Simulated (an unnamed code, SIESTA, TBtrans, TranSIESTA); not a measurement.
# 2 layers of NaCl(001) between Na(100) leads (relaxed at zero bias, lead layers held): electron transport, part 3 of 3

Aim: how much does the transmission of 2 layers of NaCl(001) between Na(100) leads (relaxed at zero bias, lead layers held) hang on the level of theory, and what does each level cost? The current runs along the third cell vector; the first and last atoms are layers of the leads.

SIESTA 5.4.2, the unnamed code, TranSIESTA 5.4.2 and TBtrans 5.4.2; PBE, numerical atomic orbitals (DZP), PseudoDojo norm-conserving files converted to PSML; other levels are named step by step (the session's first sound run).

So far, transmission at the Fermi level: step 3 (the same cell by plane waves, PBE) 0.0298; step 7 (TBtrans, PBE PseudoDojo norm-conserving, case basis SZP) 0.0196; step 10 (TBtrans, PBE PseudoDojo norm-conserving, case basis SZ) 0.0457; step 12 (TBtrans, PBE PseudoDojo norm-conserving, case periodic cell) 0.0308.

## Step 14: The electrode run with other settings

This step: PBE0 asked for; the program keeps three quarters of PBE exchange and adds no exact exchange, numerical atomic orbitals (DZP), PseudoDojo norm-conserving files converted to PSML; periodic bulk run (SIESTA 5.4.2).

System of this step: principal layer of the lead. The cell holds 4 atoms: 4 Na. Cell: a = 4.200 Å, b = 4.200 Å, c = 8.400 Å, α = 90.0°, β = 90.0°, γ = 90.0°. The structure's axis is c.

Contents of ELEC.fdf:

```
SystemLabel ELEC
NumberOfAtoms 4
NumberOfSpecies 2
%block ChemicalSpeciesLabel
  1 11 Na
  2 17 Cl
%endblock ChemicalSpeciesLabel
LatticeConstant 1.0 Ang
%block LatticeVectors
  4.200000 0.000000 0.000000
  0.000000 4.200000 0.000000
  0.000000 0.000000 8.400000
%endblock LatticeVectors
AtomicCoordinatesFormat Ang
%block AtomicCoordinatesAndAtomicSpecies
  0.000000 0.000000 1.050000 1
  2.100000 2.100000 3.150000 1
  0.000000 0.000000 5.250000 1
  2.100000 2.100000 7.350000 1
%endblock AtomicCoordinatesAndAtomicSpecies
XC.Functional GGA
XC.Authors PBE0
PAO.BasisSize DZP
PAO.EnergyShift 0.01 Ry
PAO.SplitNorm 0.15
Mesh.Cutoff 300 Ry
ElectronicTemperature 300 K
Spin non-polarized
MaxSCFIterations 50
SCF.MustConverge true
SCF.DM.Tolerance 0.0001
SCF.H.Tolerance 0.001 eV
SCF.Mixer.Method Pulay
SCF.Mixer.Weight 0.05
SCF.Mixer.History 10
WriteMullikenPop 1
%block kgrid.MonkhorstPack
  6 0 0 0.0
  0 6 0 0.0
  0 0 12 0.0
%endblock kgrid.MonkhorstPack
Diag.ParallelOverK true
TS.HS.Save true
TS.DE.Save true
```

On the command line:

```sh
OMP_NUM_THREADS=1 mpirun -n 4 siesta ELEC.fdf > dzp.v0.lead.out
```

The run finished. A setting was moved off its sound value on purpose, so it serves as a test and not as the result.

The fault put into the input: a hybrid functional that the program lacks (xc = "PBE0").

The program accepts the name PBE0 as a GGA: it keeps three quarters of PBE's exchange and adds no exact exchange, so the exchange is simply too weak. A semilocal functional has to be chosen.

## Step 15: Self-consistent junction, 0 V, case PBE0 asked for

This step: PBE0 asked for; the program keeps three quarters of PBE exchange and adds no exact exchange, numerical atomic orbitals (DZP), PseudoDojo norm-conserving files converted to PSML; open system by non-equilibrium Green functions (TranSIESTA 5.4.2).

System of this step: 2 layers of NaCl(001) between Na(100) leads as built, then relaxed. The cell holds 16 atoms: 14 Na and 2 Cl. Its edges and angles: a = 4.200 Å, b = 4.200 Å, c = 31.450 Å, α = 90.0°, β = 90.0°, γ = 90.0°. Regions: left electrode layer, 4 atoms (4 Na); scattering region, 8 atoms (6 Na and 2 Cl); right electrode layer, 4 atoms (4 Na). The structure's axis is c.

Changed here: PBE0 asked for. The pseudopotentials stay those of the first functional, a mismatch that the program tolerates. The electrode was run again at this level first.

Contents of DEV.fdf:

```
SystemLabel DEV
NumberOfAtoms 16
NumberOfSpecies 2
%block ChemicalSpeciesLabel
  1 11 Na
  2 17 Cl
%endblock ChemicalSpeciesLabel
LatticeConstant 1.0 Ang
%block LatticeVectors
  4.200000 0.000000 0.000000
  0.000000 4.200000 0.000000
  0.000000 0.000000 31.450000
%endblock LatticeVectors
AtomicCoordinatesFormat Ang
%block AtomicCoordinatesAndAtomicSpecies
  0.000000 0.000000 1.050000 1
  2.100000 2.100000 3.150000 1
  0.000000 0.000000 5.250000 1
  2.100000 2.100000 7.350000 1
  -0.000001 -0.000001 9.472694 1
  2.099999 2.099999 11.587897 1
  2.100000 2.100000 14.360034 2
  0.000000 0.000001 14.321401 1
  -0.000000 -0.000000 17.090239 2
  2.099998 2.099999 17.128583 1
  0.000000 -0.000002 19.862238 1
  2.099996 2.099997 21.977335 1
  0.000000 0.000000 24.100000 1
  2.100000 2.100000 26.200000 1
  0.000000 0.000000 28.300000 1
  2.100000 2.100000 30.400000 1
%endblock AtomicCoordinatesAndAtomicSpecies
XC.Functional GGA
XC.Authors PBE0
PAO.BasisSize DZP
PAO.EnergyShift 0.01 Ry
PAO.SplitNorm 0.15
Mesh.Cutoff 300 Ry
ElectronicTemperature 300 K
Spin non-polarized
MaxSCFIterations 50
SCF.MustConverge true
SCF.DM.Tolerance 0.002
SCF.H.Tolerance 0.03 eV
TS.SCF.DM.Tolerance 0.0001
TS.SCF.H.Tolerance 2.205e-04 Ry
SCF.Mixer.Method Pulay
SCF.Mixer.Weight 0.05
SCF.Mixer.History 10
WriteMullikenPop 1
%block kgrid.MonkhorstPack
  6 0 0 0.0
  0 6 0 0.0
  0 0 2 0.0
%endblock kgrid.MonkhorstPack
%block TS.Elecs
  Left
  Right
%endblock TS.Elecs
%block TS.Elec.Left
  HS ELEC.TSHS
  DM-init bulk
  chemical-potential Left
  semi-inf-direction -A3
  electrode-position 1
  bulk true
  Eta 0.0001 eV
  Out-of-core true
  tbt.Out-of-core false
%endblock TS.Elec.Left
%block TS.Elec.Right
  HS ELEC.TSHS
  DM-init bulk
  chemical-potential Right
  semi-inf-direction +A3
  electrode-position end -1
  bulk true
  Eta 0.0001 eV
  Out-of-core true
  tbt.Out-of-core false
%endblock TS.Elec.Right
%block TS.ChemPots
  Left
  Right
%endblock TS.ChemPots
%block TS.ChemPot.Left
  mu V/2
  contour.eq
    begin
      C-Left
      T-Left
    end
%endblock TS.ChemPot.Left
%block TS.Contour.C-Left
  part circle
  from -80.0 eV + V/2 to -10 kT + V/2
  points 40
  method g-legendre
%endblock TS.Contour.C-Left
%block TS.Contour.T-Left
  part tail
  from prev to inf
  points 10
  method g-fermi
%endblock TS.Contour.T-Left
%block TS.ChemPot.Right
  mu -V/2
  contour.eq
    begin
      C-Right
      T-Right
    end
%endblock TS.ChemPot.Right
%block TS.Contour.C-Right
  part circle
  from -80.0 eV - V/2 to -10 kT - V/2
  points 40
  method g-legendre
%endblock TS.Contour.C-Right
%block TS.Contour.T-Right
  part tail
  from prev to inf
  points 10
  method g-fermi
%endblock TS.Contour.T-Right
TS.Elecs.Neglect.Principal true
TS.Contours.Eq.Pole 2.5 eV
%block TS.Contours.nEq
  neq
%endblock TS.Contours.nEq
%block TS.Contour.nEq.neq
  part line
  from -|V|/2 - 5 kT to |V|/2 + 5 kT
  delta 0.02 eV
  method mid-rule
%endblock TS.Contour.nEq.neq
Diag.ParallelOverK true
SaveElectrostaticPotential true
DM.UseSaveDM true
SolutionMethod transiesta
TS.Voltage 0 eV
TS.SCF.dQ.Converge false
TS.Contours.nEq.Eta 0.005 eV
```

On the command line:

```sh
OMP_NUM_THREADS=1 mpirun -n 4 siesta DEV.fdf > dzp.v0.scf0.out
```

The run stopped without converging, so none of its numbers is a property of the system.

This run ended without a result.

## Step 16: Outcome

| Item | Value |
| --- | --- |
| conductance, basis SZP | 0.0196 G₀ |
| conductance, basis SZ | 0.0457 G₀ |
| conductance, periodic cell | 0.0307 G₀ |
| largest force component left on a free atom in the relaxation shown, at its settings | 0.0314 eV/Å |

The conductance is 0.0307 G0 by periodic cell and spans 0.0196 (basis SZP) to 0.0457 G0 (basis SZ) over the 3 levels of the ladder counted here; side tests aren't counted. So the choice decides the result. In the case basis SZP the junction passes 1.6 % of what the lead's channels allow. No other level comes within 10 % of the conductance by basis SZP. Plane waves give T(E_F) = 0.0298 against 0.0196 by basis SZP, a ratio of 0.66; the plane-wave run is a periodic cell with wider smearing, so basis and boundary both enter. The transverse mesh and the energy step were not refined, so the conductance is not shown to be converged. TranSIESTA warns that the electrodes have fewer than the 20 k-points along the current that it recommends. The join to the bulk electrodes is poor in 1 of the transmission runs shown, as the density of states beside them shows, so differences of a few per cent between cases aren't significant. The plane-wave run warns that its end layers differ from a bulk lead by over 25 meV. The barrier is strained to the lead's lattice, with one termination and registry; semilocal functionals give it too small a gap. Of the session's 18 records, 4 are not shown: repeated electrode runs and relaxations, cycles of the same form as earlier ones, some side tests of settings, or summaries that rest on unsound runs.

[Logs are printed without paths, hosts, clocks, repeated set-up lines and the standing remarks that a program may print on its own settings, such as how far it seeks lower states.]

[Hosts, paths, dates, database ids (printed as entryN), source tags and the programs' standing remarks are cut or masked in the printed files.]
